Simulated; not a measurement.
# W(100) film, 4 layers, step: surface scattering, part 2 of 2

How does W(100) film, 4 layers, step scatter electrons that run along the film?

unnamed code; plane-wave DFT, PBE, PAW files; relaxation of the atoms about the surface defect; PAW set soft_1 (the session's first sound run).

So far. Step 2 (Relaxing about the defect): The largest force component on a free atom ends at 0.0074 eV/Å, under the tolerance of 0.03, after 6 steps.

**3. Transmission along the film**

The film far from the defect is the lead. The first vector holds vacuum and takes one k-point. Energies from -0.05 to 0.05 eV in steps of 0.05 eV are too few for the program's thermal sum, so it prints no conductance; for a metal the transmission near the Fermi level serves, at a fraction of the cost.

This step: plane-wave DFT, PBE, PAW files; ballistic transport by layer matching (Landauer), zero bias; PAW set soft_1.

input.yaml reads:

```yaml
crystal:
  lattice:
    - [17.3296, 0.0, 0.0]
    - [0.0, 3.1648, 0.0]
    - [0.0, 0.0, 37.9776]
  atoms:
    - { symbol: W, position: [0.2596713138, 0.0, 0.0] }
    - { symbol: W, position: [0.3509832887, 0.5, 0.0416666667] }
    - { symbol: W, position: [0.4422952636, 0.0, 0.0] }
    - { symbol: W, position: [0.5336072385, 0.5, 0.0416666667] }
    - { symbol: W, position: [0.2596713138, 0.0, 0.0833333333] }
    - { symbol: W, position: [0.3509832887, 0.5, 0.125] }
    - { symbol: W, position: [0.4422952636, 0.0, 0.0833333333] }
    - { symbol: W, position: [0.5336072385, 0.5, 0.125] }
    - { symbol: W, position: [0.2596713138, 0.0, 0.1666666667] }
    - { symbol: W, position: [0.3509832887, 0.5, 0.2083333333] }
    - { symbol: W, position: [0.4422952636, 0.0, 0.1666666667] }
    - { symbol: W, position: [0.5336072385, 0.5, 0.2083333333] }
    - { symbol: W, position: [0.2596713138, 0.0, 0.25] }
    - { symbol: W, position: [0.3509832887, 0.5, 0.2916666667] }
    - { symbol: W, position: [0.4422952636, 0.0, 0.25] }
    - { symbol: W, position: [0.5336072385, 0.5, 0.2916666667] }
    - { symbol: W, position: [0.2596713138, 0.0, 0.3333333333] }
    - { symbol: W, position: [0.3509832887, 0.5, 0.375] }
    - { symbol: W, position: [0.4495257756, 0.0, 0.3323109227] }
    - { symbol: W, position: [0.538134198, 0.5, 0.3757923377] }
    - { symbol: W, position: [0.2596713138, 0.0, 0.4166666667] }
    - { symbol: W, position: [0.3509832887, 0.5, 0.4583333333] }
    - { symbol: W, position: [0.442731846, 0.0, 0.4161035775] }
    - { symbol: W, position: [0.5355347747, 0.5, 0.4584574389] }
    - { symbol: W, position: [0.2596713138, 0.0, 0.5] }
    - { symbol: W, position: [0.3509832887, 0.5, 0.5416666667] }
    - { symbol: W, position: [0.4399621099, 0.0, 0.5] }
    - { symbol: W, position: [0.5355347747, 0.5, 0.5415425611] }
    - { symbol: W, position: [0.2596713138, 0.0, 0.5833333333] }
    - { symbol: W, position: [0.3509832887, 0.5, 0.625] }
    - { symbol: W, position: [0.442731846, 0.0, 0.5838964225] }
    - { symbol: W, position: [0.538134198, 0.5, 0.6242076623] }
    - { symbol: W, position: [0.2596713138, 0.0, 0.6666666667] }
    - { symbol: W, position: [0.3509832887, 0.5, 0.7083333333] }
    - { symbol: W, position: [0.4495257756, 0.0, 0.6676890773] }
    - { symbol: W, position: [0.5336072385, 0.5, 0.7083333333] }
    - { symbol: W, position: [0.2596713138, 0.0, 0.75] }
    - { symbol: W, position: [0.3509832887, 0.5, 0.7916666667] }
    - { symbol: W, position: [0.4422952636, 0.0, 0.75] }
    - { symbol: W, position: [0.5336072385, 0.5, 0.7916666667] }
    - { symbol: W, position: [0.2596713138, 0.0, 0.8333333333] }
    - { symbol: W, position: [0.3509832887, 0.5, 0.875] }
    - { symbol: W, position: [0.4422952636, 0.0, 0.8333333333] }
    - { symbol: W, position: [0.5336072385, 0.5, 0.875] }
    - { symbol: W, position: [0.2596713138, 0.0, 0.9166666667] }
    - { symbol: W, position: [0.3509832887, 0.5, 0.9583333333] }
    - { symbol: W, position: [0.4422952636, 0.0, 0.9166666667] }
    - { symbol: W, position: [0.5336072385, 0.5, 0.9583333333] }
    - { symbol: W, position: [0.6167180969, 0.0, 0.4167349844] }
    - { symbol: W, position: [0.6171770133, 0.0, 0.5] }
    - { symbol: W, position: [0.6167180969, 0.0, 0.5832650156] }
kpoints:
  mp_grid: { grid: [1, 10, 1] }
hamiltonian:
  xc: pbe
  pseudopotentials: { kind: paw, paw: { folder: soft_1 } }
scf:
  occupations: { method: fermi_dirac, width: 0.1 }
output:
  transmission: { leads: [[0, 4]], kmesh: [1, 20], e_range: [-0.05, 0.05], de: 0.05 }
  write_potential: true
  write_density: true
  volumetric_format: npy
  elf: true
```

Launch:

```bash
dft run input.yaml --threads 8 --pin off --max-ram 15360MiB --backend cpu --events-out ev --progress --plain --runs-dir out
```

Numbers of over 12 decimals in the logs are rounded to 6 here.

What it wrote:

```text
[...]
Crystal: 51 atoms, lattice volume = 2082.871 Å³
Basis set: ecut = 420 eV, 40777 PW (Γ)
Bands: 429, of which v1, the nominal top of the filled ones, is band 357 counted from 1 (356 counted from 0)
Symmetry: 4 space group operations
[...]
k-points: 6 of 10
[...]
SCF iter   1: F=—  HF=-529660.664747 eV  |F-HF|=—  |Δ(HF+E_count)|=         —  Δρ=5.11e-2  dr2=3.51e2  ethr=3.10e-3  ⟨swp⟩=9.5  Hψ=12210  notcnv=0
[...]
SCF iter  12: F=-529619.490543 eV  HF=-529619.490543 eV  |F-HF|=3.96e-9  |Δ(HF+E_count)|=   8.63e-8  Δρ=8.47e-7  dr2=3.66e-8  ethr=1.40e-11  ⟨swp⟩=17.7  Hψ=9215  notcnv=0
SCF 1 converged in 12 iterations: F = -529619.490543 eV  dr2 = 3.66e-8
[...]
transmission: 65 of 638 steps passed
transmission: 140 of 638 steps passed
[...]
transmission: 638 of 638 steps passed
WARN: The output density's exchange-correlation potential varies sharply where the density is thin. Do not read a vacuum level from v_tot or v_xc, or from such a field of the output density. On a cell that repeats whose density bears no net charge and no dipole along the vacuum's axis use v_es (v_loc + v_h of the components); under efield.dipole_correction with no amplitude use v_es + v_field, which holds any externa [...]
SCF converged after 12 iterations
Free energy (F): -529619.490543 eV
[...]
Internal energy: -529617.353947 eV  (E = F + TS)
E sigma→0 (E₀):  -529618.422245 eV
Entropy (-TS):   -2.136597 eV (-41.894 meV/atom)
Fermi energy:    6.231596 eV
[...]
--- Band table (eV; the first three rows and the last of 6) ---
  k-point 0: bands = [... 353 lower, 6.0146, 6.0818, 6.0831, 6.0871, 6.1091, 6.2151, 6.2208, 6.2242, ... 68 higher]
  k-point 1: bands = [... 353 lower, 5.9882, 6.0089, 6.0179, 6.0432, 6.0581, 6.0711, 6.0752, 6.1069, ... 68 higher]
  k-point 2: bands = [... 353 lower, 6.0608, 6.0821, 6.0877, 6.1033, 6.1132, 6.1434, 6.1682, 6.1922, ... 68 higher]
  k-point 5: bands = [... 353 lower, 6.5336, 6.5509, 6.5694, 6.6118, 6.6134, 6.6771, 6.7846, 6.8086, ... 68 higher]
--- Transmission ---
  basis      : 483 plane waves across, 58 finite elements along
  points     : 11, standing for a mesh of 1 x 20
  energies   : 3 from -0.050000 to 0.050000 eV about the Fermi level, 0.050000 eV apart; the leads are filled to 0.000000 eV, and channels, transmission and decay are at 0.000000 eV
  crystal 0  : W4, at the sites [0, 4], period 3.1648 Å, over 23.74 Å; its Hamiltonian steps by up to 3.2 meV
    offset         : up to 0.0000 Å between an atom of the period and one for which it stands
    channels       : 4.400000e0 a spin
    conductance    : none, the energies end too early or step too widely for 300 K: set another output.transmission.e_range or a lower de, or, where they end at an eighth of basis.ecutwfc, a higher one
  junction   : crystal 0 to crystal 0, 0.09 to 34.91 Å
    transmission   : 1.443226e0 a spin
[...]
```

Wall time 8.6 min (8 threads of Intel Xeon at 2.70GHz, shared host); peak memory 11 GiB.

This step gave:

| Item | Value |
| --- | --- |
| free energy | -529619.4905 eV |
| energy at zero smearing | -529618.4222 eV |
| Fermi energy | 6.232 eV |
| cell area | 54.84 Å² |
| transmission per spin nearest the Fermi level | 1.443 |
| open channels per spin nearest the Fermi level | 4.4 |
| step of the lead's potential | 3.2 meV |

Per spin. The transmission, zone mean by energy, zero at the Fermi level:

```
energy (eV)  transmission, zone mean
    -0.0500                     1.54
     0.0000                     1.44
     0.0500                     1.56
```

Per spin. Table of open channels, zone mean, lead by energy, zero at the Fermi level:

```csv
energy (eV),"open channels, zone mean, lead"
-0.0500,4.3
0.0000,4.4
0.0500,4.1
```

Electrostatic potential energy in the ca plane at fractional y = 0.000, with atoms of W within 0.2 Å of it. With pseudopotentials it is smooth inside the atoms' cores, unlike the true potential.

Values in eV, 13 rows by 16 columns, each cell a mean:
```
 10  10  10  10  10  10  10  10  10  10  10  10  10  10  10  10
 10  10  10  10  10  10  10  10  10  10  10  10  10  10  10  10
 10  10  10  10  10  10  10  10  10  10  10  10  10  10  10  10
  7   9  10  11  10  10  10  10  10  10  10  10  10  10  10  10
-28  -3  10  11  10  10  10  10  10  10  10  10  10  10  10  10
-19   0   9  10   9   8  10   9   8  10  10   8  10  10   8  10
-16   1   2 -19  -4   4 -14  -3   6 -12  -6   6 -10  -9   6  -7
-31  -5  -1 -26  -8   0 -29 -14   3 -27 -18   4 -24 -22   5 -20
  0   6   6   1   5   6   0   4   7   1   3   7   2   2   7   3
-38  -7  -5 -37 -12  -1 -36 -18   2 -34 -23   4 -30 -28   5 -26
 -4   6   6  -4   5   7  -3   3   8  -2   2   8  -1   0   8   1
 10  10  10  10  10  10  10  10  10  10  10  10  10  10  10  10
 10  10  10  10  10  10  10  10  10  10  10  10  10  10  10  10
```
Columns run along c (16.0 Å, from fractional 0.58 to 1.00 of the cell; values clipped at the 3rd and 97th percentile), rows up along a (17.3 Å). Atoms in or near the plane, at fractional coordinates: W at (0.58, 0.26), W at (0.58, 0.44), W at (0.67, 0.26), W at (0.67, 0.45), W at (0.75, 0.26), W at (0.75, 0.44), W at (0.83, 0.26), W at (0.83, 0.44), W at (0.92, 0.26), W at (0.92, 0.44), W at (0.58, 0.62).

ELF in the ca plane at fractional y = 0.000, with atoms of W within 0.2 Å of it. It is the smooth field of the valence electrons, not physical close to the nuclei.

Values, 13 rows by 16 columns, each cell a mean:
```
0.00 0.00 0.00 0.00 0.00 0.00 0.00 0.00 0.00 0.00 0.00 0.00 0.00 0.00 0.00 0.00
0.00 0.00 0.00 0.00 0.00 0.00 0.00 0.00 0.00 0.00 0.00 0.00 0.00 0.00 0.00 0.00
0.01 0.01 0.00 0.00 0.00 0.00 0.00 0.00 0.00 0.00 0.00 0.00 0.00 0.00 0.00 0.00
0.06 0.05 0.04 0.02 0.01 0.02 0.03 0.03 0.03 0.03 0.03 0.03 0.03 0.03 0.03 0.03
0.44 0.22 0.24 0.11 0.12 0.16 0.18 0.19 0.19 0.18 0.18 0.19 0.17 0.17 0.19 0.18
0.42 0.43 0.44 0.35 0.39 0.35 0.37 0.39 0.38 0.37 0.37 0.37 0.37 0.37 0.37 0.37
0.41 0.37 0.38 0.40 0.39 0.39 0.39 0.39 0.40 0.39 0.39 0.40 0.39 0.39 0.40 0.39
0.43 0.36 0.34 0.41 0.37 0.34 0.43 0.38 0.34 0.42 0.39 0.34 0.41 0.41 0.35 0.40
0.31 0.41 0.42 0.32 0.40 0.42 0.32 0.39 0.42 0.33 0.38 0.42 0.35 0.36 0.42 0.37
0.53 0.36 0.35 0.53 0.39 0.33 0.52 0.42 0.32 0.51 0.46 0.32 0.49 0.48 0.32 0.47
0.21 0.24 0.25 0.22 0.22 0.25 0.21 0.20 0.25 0.21 0.20 0.26 0.20 0.20 0.27 0.20
0.04 0.08 0.09 0.05 0.07 0.08 0.04 0.06 0.08 0.05 0.06 0.09 0.05 0.05 0.09 0.06
0.00 0.01 0.01 0.01 0.01 0.01 0.01 0.01 0.01 0.01 0.01 0.01 0.01 0.01 0.01 0.01
```
Columns run along c (16.0 Å, from fractional 0.58 to 1.00 of the cell), rows up along a (17.3 Å). Atoms in or near the plane, at fractional coordinates: W at (0.58, 0.26), W at (0.58, 0.44), W at (0.67, 0.26), W at (0.67, 0.45), W at (0.75, 0.26), W at (0.75, 0.44), W at (0.83, 0.26), W at (0.83, 0.44), W at (0.92, 0.26), W at (0.92, 0.44), W at (0.58, 0.62).

Valence density in the ca plane at fractional y = 0.000, with atoms of W within 0.2 Å of it. It is the smooth field of the valence electrons, not physical close to the nuclei.

Ten steps, logarithmic in the rise over the least value, from '0' (0.0 e/Å³) to '9' (5.4 e/Å³), each cell a mean:
```
00000000000000000000000000000000000000000000
00000000000000000000000000000000000000000000
00000000000000000000000000000000000000000000
00000000000000000000000000000000000000000000
00000000000000000000000000000000000000000000
00000000000000000000000000000000000000000000
00000000000000000000000000000000000000000000
44321000000000000000000000000000000000000000
99863211000000000000000000000000000000000000
99964322111111111111111111111111111111111111
56544333222233332222233322222233322222333222
44443334455444333444433334444333334444333344
89864345899854346898643457998543468987433478
99974345899854347999743458999643479998533589
66644334555543345676543345665443446765433456
33433333333333333444333333443333334443333334
77654344677643345777543446776443456775433457
99974346999853357999743459999643479998533589
88753235788743236888632347887532358886423468
22221111222211112232211112222111122222111122
00000000000000000000000000000000000000000000
00000000000000000000000000000000000000000000
00000000000000000000000000000000000000000000
00000000000000000000000000000000000000000000
```
Columns run along c (16.0 Å, from fractional 0.58 to 1.00 of the cell), rows up along a (17.3 Å). Atoms in or near the plane, at fractional coordinates: W at (0.58, 0.26), W at (0.58, 0.44), W at (0.67, 0.26), W at (0.67, 0.45), W at (0.75, 0.26), W at (0.75, 0.44), W at (0.83, 0.26), W at (0.83, 0.44), W at (0.92, 0.26), W at (0.92, 0.44), W at (0.58, 0.62).

Over the solved energies the transmission per spin lies between 1.44 and 1.56, out of 4.27 channels of the lead on average (up to 4.4).

**4. Share that passes**

This step: plane-wave DFT, PBE, PAW files; ballistic transport by layer matching (Landauer), zero bias; share of the film's channels that pass the defect (the area holds the vacuum); PAW set soft_1.

Numbers from this step:

- T over the leads' mean channel count: 0.3542

Averaged over the energies near the Fermi level, 35.4 % of the channels pass.

**5. Results**

* share of the film's channels that pass: 0.354

What this shows: 35 % of the film's channels pass the defect. The film is 4 layers thick, so the defect disturbs a good part of its section. It runs straight across the current without end, so the wavevector along it is kept. Only atoms near the defect are relaxed, while the rest of the face keeps bulk spacings, so part of the reflection may come from that relaxed patch. Spin-orbit coupling is left out, which matters for W.

[Logs are printed without paths, hosts, clocks, repeated set-up lines and the standing remarks that a program may print on its own settings, such as how far it seeks lower states.]

[Hosts, paths, dates, database ids (printed as entryN), source tags and the programs' standing remarks are cut or masked in the printed files.]
